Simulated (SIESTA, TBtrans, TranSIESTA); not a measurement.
# Cr chain with one bond drawn out by 1.5 Å: electron transport, part 4 of 6

How much does the conductance of Cr chain with one bond drawn out by 1.5 Å change when one lead's moments are turned? The current runs along the third cell vector; the first and last atoms are layers of the leads.

SIESTA 5.4.2, TranSIESTA 5.4.2 and TBtrans 5.4.2; LDA, numerical atomic orbitals (DZP), PseudoDojo norm-conserving files converted to PSML; Green functions with half-infinite leads (the session's first sound run).

So far, conductance (G₀): step 4 (T(E) at 0 V, case parallel) 0.826.

### Step 6. Transmission and current under bias, case parallel, bias 0.2 V

This step: LDA, numerical atomic orbitals (DZP), PseudoDojo norm-conserving files converted to PSML; open system by non-equilibrium Green functions (TBtrans 5.4.2).

The transmission is formed anew from the Hamiltonian under bias, and the current is its integral weighted by the difference of the leads' Fermi functions.

Input file TBT.fdf:

```
TS.Voltage 0.2 eV
%block TBT.k
  1 0 0 0.0
  0 1 0 0.0
  0 0 1 0.0
%endblock TBT.k
%block TBT.Contour.line
  from -2.0125 eV to 2.0125 eV
  delta 0.025 eV
  method mid-rule
%endblock TBT.Contour.line
TBT.T.Bulk true
TBT.DOS.Gf true
TBT.T.Eig 3
TBT.Elecs.Eta 0.0001 eV
TBT.DOS.A true
TBT.Current.Orb true
%include DEV.fdf
```

On the command line:

```console
OMP_NUM_THREADS=1 mpirun -n 4 tbtrans TBT.fdf > parallel.tbt0.2.out
```

The log of the run:

```text
[set-up: chosen lines alone; mixer, timer, moment and ruler lines and repeats of a warning are left out throughout]
                           *  WELCOME TO TBtrans  *
reinit: Reading from file TBT.fdf
reinit: System Label: DEV
tbt: Number of transport k-points = 1
tbt: Electronic temperature (reference)             =  300.0000 K
tbt: Voltage                                        =    0.2000 Volts
tbt:           >> Electrodes <<
tbt: >> Left
tbt:   Chemical shift                               =    0.100000 eV
tbt:   Electronic temperature                       =  300.000000 K
tbt:   Electrode self-energy imaginary Eta          =  0.1000E-03 eV
tbt: >> Right
tbt:   Chemical shift                               =   -0.100000 eV
tbt:   Electronic temperature                       =  300.000000 K
tbt:   Electrode self-energy imaginary Eta          =  0.1000E-03 eV
ts:              >> TBtrans contour <<
 Left principal cell is perfect!
 Right principal cell is perfect!
Region (4): [A]-device
  [ 5 -- 8 ]
  [ 1 -- 4 ]
  [ 5 -- 7 ]
  [ 9 -- 12 ]
  [ 6 -- 8 ]
Region (3): [TRI] device region
tbt: [memory] sum of electrode and sparse: 1.022 MB
tbt: Estimated file size of DEV.TBT_UP.nc: 2.563 MB
[...]
Currents (ensure entire Fermi function window):
Left -> Right, V [V] / I [A]: 0.200000     V / 0.766844E-05 A
Left -> Right, V [V] / P [W]: 0.200000     V / -.766556E-06 W
[...]
tbt: Estimated file size of DEV.TBT_DN.nc: 2.563 MB
[...]
Currents (ensure entire Fermi function window):
Left -> Right, V [V] / I [A]: 0.200000     V / 0.488007E-05 A
Left -> Right, V [V] / P [W]: 0.200000     V / -.473675E-06 W
```

Wall time 9.6 s (4 MPI ranks of Intel Xeon Platinum 8259CL at 2.50GHz (Skylake/Cascade Lake), shared host); peak memory 0.19 GiB.

This step gave:

- transmission of spin up: 1.026
- transmission of spin down: 0.6301
- current: 1.25e-5 A, both spins

Each spin; bias 0.2 V. The transmission by energy, zero at the mean Fermi level:

| energy (eV) | up | down |
| --- | --- | --- |
| -2.000 | 0.282 | 0.00579 |
| -1.900 | 0.314 | 0.0163 |
| -1.800 | 0.346 | 0.0297 |
| -1.700 | 0.379 | 0.0468 |
| -1.600 | 0.411 | 0.0680 |
| -1.500 | 0.444 | 0.0930 |
| -1.400 | 0.476 | 0.122 |
| -1.300 | 0.506 | 0.154 |
| -1.200 | 0.537 | 0.188 |
| -1.100 | 0.566 | 0.224 |
| -1.000 | 0.596 | 0.262 |
| -0.900 | 0.626 | 0.300 |
| -0.800 | 0.657 | 0.338 |
| -0.700 | 0.690 | 0.377 |
| -0.600 | 0.726 | 0.415 |
| -0.500 | 0.767 | 0.452 |
| -0.400 | 0.816 | 0.489 |
| -0.300 | 0.891 | 0.526 |
| -0.200 | 0.884 | 0.561 |
| -0.100 | 0.943 | 0.596 |
| 0.000 | 1.03 | 0.630 |
| 0.050 | 1.05 | 0.647 |
| 0.100 | 0.949 | 0.663 |
| 0.200 | 0.817 | 0.695 |
| 0.300 | 0.841 | 0.726 |
| 0.400 | 0.864 | 0.755 |
| 0.500 | 0.886 | 0.783 |
| 0.600 | 0.908 | 0.808 |
| 0.700 | 0.928 | 0.832 |
| 0.800 | 0.946 | 0.855 |
| 0.900 | 0.963 | 0.877 |
| 1.000 | 0.977 | 0.898 |
| 1.100 | 1.10 | 0.917 |
| 1.200 | 1.21 | 0.934 |
| 1.300 | 1.28 | 0.950 |
| 1.400 | 1.33 | 0.963 |
| 1.500 | 1.37 | 0.974 |
| 1.600 | 1.39 | 0.984 |
| 1.700 | 1.40 | 0.991 |
| 1.750 | 1.40 | 0.994 |
| 1.800 | 1.40 | 0.997 |
| 1.900 | 1.39 | 1.00 |
| 2.000 | 1.36 | 1.00 |

The current is 12.5 μA for both spins, so I/V is 0.810 G0. TBtrans prints each spin apart. By hand: Landauer's sum over the window from -0.1 to 0.1 eV: T (mean of the spins) at five even points is 0.769, 0.801, 0.828, 0.849, 0.806, Simpson's rule gives a mean of 0.819, and I ≈ 77.48 µS × 0.819 × 0.2 V = 12.7 μA, with sharp Fermi edges.

### Step 7. The open system under bias, case parallel, bias 0.4 V

This step: LDA, numerical atomic orbitals (DZP), PseudoDojo norm-conserving files converted to PSML; open system by non-equilibrium Green functions (TranSIESTA 5.4.2).

Moments parallel. The bias moves on to 0.4 V from the last converged density.

Input file DEV.fdf:

```
SystemLabel DEV
NumberOfAtoms 12
NumberOfSpecies 1
%block ChemicalSpeciesLabel
  1 24 Cr
%endblock ChemicalSpeciesLabel
LatticeConstant 1.0 Ang
%block LatticeVectors
  9.000000 0.000000 0.000000
  0.000000 9.000000 0.000000
  0.000000 0.000000 30.300000
%endblock LatticeVectors
AtomicCoordinatesFormat Ang
%block AtomicCoordinatesAndAtomicSpecies
  4.500000 4.500000 1.200000 1
  4.500000 4.500000 3.600000 1
  4.500000 4.500000 6.000000 1
  4.500000 4.500000 8.400000 1
  4.500000 4.500000 10.800000 1
  4.500000 4.500000 13.200000 1
  4.500000 4.500000 17.100000 1
  4.500000 4.500000 19.500000 1
  4.500000 4.500000 21.900000 1
  4.500000 4.500000 24.300000 1
  4.500000 4.500000 26.700000 1
  4.500000 4.500000 29.100000 1
%endblock AtomicCoordinatesAndAtomicSpecies
%block DM.InitSpin
  1 4.00
  2 4.00
  3 4.00
  4 4.00
  5 4.00
  6 4.00
  7 4.00
  8 4.00
  9 4.00
  10 4.00
  11 4.00
  12 4.00
%endblock DM.InitSpin
XC.Functional LDA
XC.Authors PW92
PAO.BasisSize DZP
PAO.EnergyShift 0.01 Ry
PAO.SplitNorm 0.15
Mesh.Cutoff 300 Ry
ElectronicTemperature 300 K
Spin polarized
MaxSCFIterations 120
SCF.MustConverge true
SCF.DM.Tolerance 0.002
SCF.H.Tolerance 0.03 eV
TS.SCF.DM.Tolerance 0.0001
TS.SCF.H.Tolerance 3.675e-04 Ry
SCF.Mixer.Method Pulay
SCF.Mixer.Weight 0.05
SCF.Mixer.History 4
WriteMullikenPop 1
%block kgrid.MonkhorstPack
  1 0 0 0.0
  0 1 0 0.0
  0 0 5 0.0
%endblock kgrid.MonkhorstPack
%block TS.Elecs
  Left
  Right
%endblock TS.Elecs
%block TS.Elec.Left
  HS ELEC.TSHS
  DM-init bulk
  chemical-potential Left
  semi-inf-direction -A3
  electrode-position 1
  bulk true
  Eta 0.0001 eV
  Out-of-core true
  tbt.Out-of-core false
%endblock TS.Elec.Left
%block TS.Elec.Right
  HS ELEC.TSHS
  DM-init bulk
  chemical-potential Right
  semi-inf-direction +A3
  electrode-position end -1
  bulk true
  Eta 0.0001 eV
  Out-of-core true
  tbt.Out-of-core false
%endblock TS.Elec.Right
%block TS.ChemPots
  Left
  Right
%endblock TS.ChemPots
%block TS.ChemPot.Left
  mu V/2
  contour.eq
    begin
      C-Left
      T-Left
    end
%endblock TS.ChemPot.Left
%block TS.Contour.C-Left
  part circle
  from -90.0 eV + V/2 to -10 kT + V/2
  points 40
  method g-legendre
%endblock TS.Contour.C-Left
%block TS.Contour.T-Left
  part tail
  from prev to inf
  points 10
  method g-fermi
%endblock TS.Contour.T-Left
%block TS.ChemPot.Right
  mu -V/2
  contour.eq
    begin
      C-Right
      T-Right
    end
%endblock TS.ChemPot.Right
%block TS.Contour.C-Right
  part circle
  from -90.0 eV - V/2 to -10 kT - V/2
  points 40
  method g-legendre
%endblock TS.Contour.C-Right
%block TS.Contour.T-Right
  part tail
  from prev to inf
  points 10
  method g-fermi
%endblock TS.Contour.T-Right
TS.Elecs.Neglect.Principal true
TS.Contours.Eq.Pole 2.5 eV
%block TS.Contours.nEq
  neq
%endblock TS.Contours.nEq
%block TS.Contour.nEq.neq
  part line
  from -|V|/2 - 5 kT to |V|/2 + 5 kT
  delta 0.02 eV
  method mid-rule
%endblock TS.Contour.nEq.neq
SaveElectrostaticPotential true
DM.UseSaveDM true
SolutionMethod transiesta
TS.Voltage 0.4 eV
TS.SCF.dQ.Converge false
TS.Contours.nEq.Eta 0.005 eV
```

On the command line:

```console
OMP_NUM_THREADS=1 mpirun -n 4 siesta DEV.fdf > parallel.scf0.4.out
```

The log of the run:

```text
[...]
initatomlists: Number of atoms, orbitals, and projectors:     12   228   216
siesta: k-grid: Number of k-points = 3
ts: Voltage                                         =    0.4000 Volts
Attempting to read DM, EDM from TSDE file... Succeeded...
InitMesh: MESH = 96 x 96 x 320 = 2949120
[...]
iscf     Eharris(eV)        E_KS(eV)     FreeEng(eV)     dDmax    Ef(eV) dHmax(eV)
[...]
ts-scf:    6   -36004.481255   -36004.439284   -36004.439284  0.000472 -3.389701  0.014277
ts-q:    55.294    55.295     0.701    55.295     0.707 -0.278E-02  0.604E+02
[...]
ts-q:    55.294    55.295     0.700    55.295     0.708 -0.268E-02  0.604E+02
ts-scf:    9   -36004.434360   -36004.435921   -36004.435921  0.000059 -3.389701  0.004749
[...]
SCF Convergence by DM+H criterion
max |DM_out - DM_in|         :     0.0000593514
max |H_out - H_in|      (eV) :     0.0047486607
     Q(TS) - Q(dev)          :    -0.0026769803
SCF cycle converged after 9 iterations
Total charge                  [Q]  :    114.19752     53.79981    167.99732
Excess charge                [dQ]  : -2.67698E-03
siesta:         Total =  -28971.951086
siesta:         Fermi =      -3.389701
dhscf: Vacuum level (max, mean) =    0.258081    0.037238 eV
Job completed
```

Run time: 31 s. Hardware: 4 MPI ranks; peak memory 1.1 GiB.

Electrostatic, mean over the points within 1.5 Å of the atoms' projections. Potential energy less that at 0 V, bias 0.4 V against z:

| z (Å) | potential energy less that at 0 V, bias 0.4 V (eV) |
| --- | --- |
| 0 | 0.200 |
| 1 | 0.196 |
| 2 | 0.193 |
| 3 | 0.189 |
| 4 | 0.186 |
| 5 | 0.184 |
| 6 | 0.183 |
| 7 | 0.187 |
| 8 | 0.198 |
| 9 | 0.189 |
| 10 | 0.180 |
| 11 | 0.165 |
| 12 | 0.0942 |
| 13 | 0.141 |
| 14 | 0.135 |
| 15 | 0.0170 |
| 16 | -0.111 |
| 17 | -0.148 |
| 18 | -0.103 |
| 19 | -0.142 |
| 20 | -0.184 |
| 21 | -0.184 |
| 22 | -0.201 |
| 23 | -0.193 |
| 24 | -0.186 |
| 25 | -0.185 |
| 26 | -0.187 |
| 27 | -0.190 |
| 28 | -0.193 |
| 29 | -0.196 |
| 30 | -0.200 |

The open region is not held to a fixed charge; it ends 0.0027 electron under neutrality, which is small.

### Step 8. Transmission and current under bias, case parallel, bias 0.4 V

This step: LDA, numerical atomic orbitals (DZP), PseudoDojo norm-conserving files converted to PSML; open system by non-equilibrium Green functions (TBtrans 5.4.2).

Edit TBT.fdf of step 6 so:

```diff
@@ -1,2 +1,2 @@
-TS.Voltage 0.2 eV
+TS.Voltage 0.4 eV
 %block TBT.k
```

On the command line:

```console
OMP_NUM_THREADS=1 mpirun -n 4 tbtrans TBT.fdf > parallel.tbt0.4.out
```

The log of the run:

```text
[set-up: chosen lines alone; mixer, timer, moment and ruler lines and repeats of a warning are left out throughout]
                           *  WELCOME TO TBtrans  *
reinit: Reading from file TBT.fdf
reinit: System Label: DEV
tbt: Number of transport k-points = 1
tbt: Electronic temperature (reference)             =  300.0000 K
tbt: Voltage                                        =    0.4000 Volts
tbt:           >> Electrodes <<
tbt: >> Left
tbt:   Chemical shift                               =    0.200000 eV
tbt:   Electronic temperature                       =  300.000000 K
[...]
Left principal cell is perfect!
 Right principal cell is perfect!
Region (4): [A]-device
  [ 5 -- 8 ]
  [ 1 -- 4 ]
  [ 5 -- 7 ]
  [ 9 -- 12 ]
  [ 6 -- 8 ]
Region (3): [TRI] device region
tbt: [memory] sum of electrode and sparse: 1.022 MB
tbt: Estimated file size of DEV.TBT_UP.nc: 2.563 MB
[...]
Currents (ensure entire Fermi function window):
Left -> Right, V [V] / I [A]: 0.400000     V / 0.134866E-04 A
Left -> Right, V [V] / P [W]: 0.400000     V / -.279782E-05 W
[...]
tbt: Estimated file size of DEV.TBT_DN.nc: 2.563 MB
[...]
Currents (ensure entire Fermi function window):
Left -> Right, V [V] / I [A]: 0.400000     V / 0.977206E-05 A
Left -> Right, V [V] / P [W]: 0.400000     V / -.187429E-05 W
```

It took 9 s on 4 MPI ranks; peak memory 0.2 GiB.

Each spin; bias 0.4 V; set to 0 where a lead has no channel. Transmission against energy, zero at the mean Fermi level:

| energy (eV) | up | down |
| --- | --- | --- |
| -2.000 | 0.283 | 0 |
| -1.800 | 0.346 | 0.0259 |
| -1.600 | 0.411 | 0.0661 |
| -1.400 | 0.475 | 0.121 |
| -1.200 | 0.535 | 0.188 |
| -1.000 | 0.595 | 0.263 |
| -0.800 | 0.657 | 0.340 |
| -0.600 | 0.728 | 0.416 |
| -0.400 | 0.842 | 0.491 |
| -0.200 | 0.893 | 0.563 |
| -0.050 | 0.982 | 0.615 |
| 0.000 | 0.895 | 0.631 |
| 0.200 | 0.816 | 0.696 |
| 0.400 | 0.863 | 0.756 |
| 0.600 | 0.907 | 0.808 |
| 0.800 | 0.946 | 0.855 |
| 1.000 | 0.976 | 0.898 |
| 1.200 | 1.15 | 0.935 |
| 1.400 | 1.33 | 0.963 |
| 1.600 | 1.40 | 0.984 |
| 1.725 | 1.41 | 0.993 |
| 1.800 | 1.41 | 0.997 |
| 2.000 | 1.35 | 1.01 |

The current is 23.3 μA for both spins, so I/V is 0.750 G0. TBtrans prints each spin apart.

### Step 9. The I-V curve, case parallel

This step: LDA, numerical atomic orbitals (DZP), PseudoDojo norm-conserving files converted to PSML; open system by non-equilibrium Green functions (SIESTA post-processed).

The currents of all voltages are gathered, beside the estimate that a fixed zero-bias T(E) would give.

Current through one cell, both spins against bias:

| bias (V) | self-consistent (μA) | from the zero-bias transmission (μA) |
| --- | --- | --- |
| 0.000 | 0 | 0 |
| 0.200 | 12.5 | 12.8 |
| 0.400 | 23.3 | 25.2 |

### Step 10. The second electrode, moments turned, case antiparallel

This step: LDA, numerical atomic orbitals (DZP), PseudoDojo norm-conserving files converted to PSML; periodic bulk run (SIESTA 5.4.2).

System of this step: principal layer of the right lead, moments turned. The cell holds 4 atoms: 4 Cr. Cell: a = 9.000 Å, b = 9.000 Å, c = 9.600 Å, α = 90.0°, β = 90.0°, γ = 90.0°. Vacuum lies along a and b. The structure's axis is c.

With opposed moments the two leads differ, so the upper one needs an electrode run of its own, started with the moments turned.

Input file ELECR.fdf:

```
SystemLabel ELECR
NumberOfAtoms 4
NumberOfSpecies 1
%block ChemicalSpeciesLabel
  1 24 Cr
%endblock ChemicalSpeciesLabel
LatticeConstant 1.0 Ang
%block LatticeVectors
  9.000000 0.000000 0.000000
  0.000000 9.000000 0.000000
  0.000000 0.000000 9.600000
%endblock LatticeVectors
AtomicCoordinatesFormat Ang
%block AtomicCoordinatesAndAtomicSpecies
  4.500000 4.500000 1.200000 1
  4.500000 4.500000 3.600000 1
  4.500000 4.500000 6.000000 1
  4.500000 4.500000 8.400000 1
%endblock AtomicCoordinatesAndAtomicSpecies
%block DM.InitSpin
  1 -4.00
  2 -4.00
  3 -4.00
  4 -4.00
%endblock DM.InitSpin
XC.Functional LDA
XC.Authors PW92
PAO.BasisSize DZP
PAO.EnergyShift 0.01 Ry
PAO.SplitNorm 0.15
Mesh.Cutoff 300 Ry
ElectronicTemperature 300 K
Spin polarized
MaxSCFIterations 200
SCF.MustConverge true
SCF.DM.Tolerance 0.0001
SCF.H.Tolerance 0.001 eV
SCF.Mixer.Method Pulay
SCF.Mixer.Weight 0.05
SCF.Mixer.History 10
WriteMullikenPop 1
%block kgrid.MonkhorstPack
  1 0 0 0.0
  0 1 0 0.0
  0 0 32 0.0
%endblock kgrid.MonkhorstPack
Diag.ParallelOverK true
TS.HS.Save true
TS.DE.Save true
```

On the command line:

```console
OMP_NUM_THREADS=1 mpirun -n 4 siesta ELECR.fdf > antiparallel.lead2.out
```

The log of the run:

```text
[set-up: chosen lines alone; mixer, timer, moment and ruler lines and repeats of a warning are left out throughout]
                           *  WELCOME TO SIESTA  *
reinit: Reading from file ELECR.fdf
reinit: System Label: ELECR
Semicore shell(s) with  8 electrons included in the valence for Cr
# WARNING: This information might be incomplete!
siesta: System type = chain
initatomlists: Number of atoms, orbitals, and projectors:      4    76    72
redata: Spin configuration                          = collinear
redata: Mesh Cutoff                                 =   300.0000 Ry
redata: Max. number of SCF Iter                     =      200
Total number of electrons:    56.000000
siesta: k-grid: Number of k-points = 17
Attempting to read DM from file... Failed...
InitMesh: MESH = 96 x 96 x 108 = 995328
InitMesh: Mesh cutoff (required, used) =   300.000   314.456 Ry
[...]
iscf     Eharris(eV)        E_KS(eV)     FreeEng(eV)     dDmax    Ef(eV) dHmax(eV)
   scf:    1    -9380.844466    -9568.244132    -9568.274717  0.614828 -0.129407 35.069289
   scf:    2    -9667.952544    -9623.387464    -9623.421720  0.299342 -1.053466 21.641306
   scf:    3    -9671.427268    -9654.785066    -9654.814227  0.290718 -2.724537  5.850934
   scf:    4    -9657.501301    -9657.263593    -9657.289032  0.151435 -3.598390  1.495844
   scf:    5    -9657.198229    -9657.245225    -9657.264045  0.021509 -3.675012  2.204554
   scf:    6    -9657.527882    -9657.384580    -9657.392566  0.035332 -3.494650  1.840362
   scf:    7    -9657.485795    -9657.515731    -9657.522254  0.044980 -3.174849  0.437486
   scf:    8    -9657.508938    -9657.512470    -9657.518973  0.003252 -3.172591  0.500757
   scf:    9    -9657.532690    -9657.527548    -9657.534066  0.014273 -3.293501  0.010564
   scf:   10    -9657.525115    -9657.526664    -9657.533093  0.003264 -3.281341  0.126095
   scf:   11    -9657.527940    -9657.527631    -9657.534133  0.004008 -3.294380  0.003524
   scf:   12    -9657.527632    -9657.527634    -9657.534126  0.000611 -3.292697  0.016119
   scf:   13    -9657.527638    -9657.527637    -9657.534137  0.000303 -3.292619  0.008099
   scf:   14    -9657.527618    -9657.527630    -9657.534140  0.000252 -3.294209  0.002518
mix: Pulay -- inversion failed, > SVD [rank/size] 6 / 9
   scf:   15    -9657.527636    -9657.527633    -9657.534141  0.000087 -3.293944  0.000091
SCF Convergence by DM+H criterion
max |DM_out - DM_in|         :     0.0000870722
max |H_out - H_in|      (eV) :     0.0000913727
SCF cycle converged after 15 iterations
[...]
siesta: E_KS(eV) =            -9657.5276
[...]
Max    0.000000    constrained
[...]
siesta: Final energy (eV):
siesta:  Band Struct. =   -1777.835812
siesta:       Kinetic =    4302.637289
siesta:       Hartree =    7501.633097
siesta:         Edftu =       0.000000
siesta:       Eso     =       0.000000
siesta:    Ext. field =       0.000000
siesta:         Exch. =   -1312.576671
siesta:         Corr. =    -114.657183
siesta:     Bulk bias =       0.000000
siesta:   Exch.-corr. =   -1427.233854
siesta:  Ion-electron =  -19618.053136
siesta:       Ion-ion =    -416.511030
siesta:       Ekinion =       0.000000
siesta: D3 dispersion =       0.000000
siesta:         Total =   -9657.527633
siesta:         Fermi =      -3.293944
[...]
WARNING: BASIS_ENTHALPY and BASIS_HARRIS_ENTHALPY files are deprecated. They will be removed in future releases.
[...]
Mulliken Atomic Populations:
Atom #   charge [q] valence [e]      Sz [e]  Species
     1     0.000000   14.000000   -5.016506  Cr
     2    -0.000000   14.000000   -5.016506  Cr
     3     0.000000   14.000000   -5.016506  Cr
     4    -0.000000   14.000000   -5.016506  Cr
-------------------------------------------
 Total    -0.000000              -20.066024
[...]
Job completed
Job completed
```

Elapsed: 12 s, on 4 MPI ranks; peak memory 0.8 GiB.

This step gave:

| Quantity | Value |
| --- | --- |
| orbitals | 76 |

Mulliken moment by atom:

| atom | Mulliken moment (μB) |
| --- | --- |
| Cr1 | -5.02 |
| Cr2 | -5.02 |
| Cr3 | -5.02 |
| Cr4 | -5.02 |

(Continued in part 5 of 6.)

[Logs are printed without paths, hosts, clocks, repeated set-up lines and the standing remarks that a program may print on its own settings, such as how far it seeks lower states.]

[Hosts, paths, dates, database ids (printed as entryN), source tags and the programs' standing remarks are cut or masked in the printed files.]

[The hand estimate by Mott's formula is printed only where it lies within 25 % of the full integral.]
